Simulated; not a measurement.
BP (honeycomb multilayer), computed twice by G0W0.

The cell holds 4 atoms: 2 B and 2 P. Cell: a = 3.203 Å, b = 3.203 Å, c = 31.000 Å, α = 90.0°, β = 90.0°, γ = 120.0°. Regions: layer 1 (BP-hc), 2 atoms (1 B and 1 P); layer 2 (BP-hc), 2 atoms (1 B and 1 P). Vacuum lies along c.

```xyz
4
Lattice="3.2029 0.0000 0.0000 -1.6015 2.7738 0.0000 0.0000 0.0000 31.0000" Properties=species:S:1:pos:R:3
B     0.0000    1.8492   13.5531
P     1.6015    0.9246   13.5539
B     1.6015    0.9246   17.4469
P     0.0000    1.8492   17.4461
```

The structure was relaxed with PBE-D3(BJ). The runs that relaxed it are not among those shown. PAW set soft_2, made with PBE.

The first (start PBE, 6×6×1 mesh, 327 empty bands, screening to 65 eV; 4 threads of Arm Neoverse V2, shared host) gave, on its mesh: starting gap 1.15 eV, G0W0 gap 1.69 eV, mean of 1 + 4πα/V (set by the cell height) 3.66, 41 s.

Question: The second changes empty bands from 327 to 135 and screening cutoff (eV) from 65.0 to 36. What does it give?

It gave: starting gap 1.15 eV, G0W0 gap 1.68 eV, mean of 1 + 4πα/V (set by the cell height) 3.67, 9.7 s. The G0W0 gap moves by −0.003 eV, +0.00 eV from the start and −0.003 eV from the correction.

Limits: not at the basis limit; coarse mesh for a sheet.

[Paths, hosts, dates, memory and timing lines, banners, echoed tables and standing remarks are left out of the program output.]

[Logs are printed without paths, hosts, clocks, repeated set-up lines and the standing remarks that a program may print on its own settings, such as how far it seeks lower states.]

[Runs of the session that timed out or met a known fault of the program may be left out.]

[Cells called generated may have been cut or substituted from an entry of the Crystallography Open Database or the Materials Project.]

[Hosts, paths, dates, database ids (printed as entryN), source tags and the programs' standing remarks are cut or masked in the printed files.]
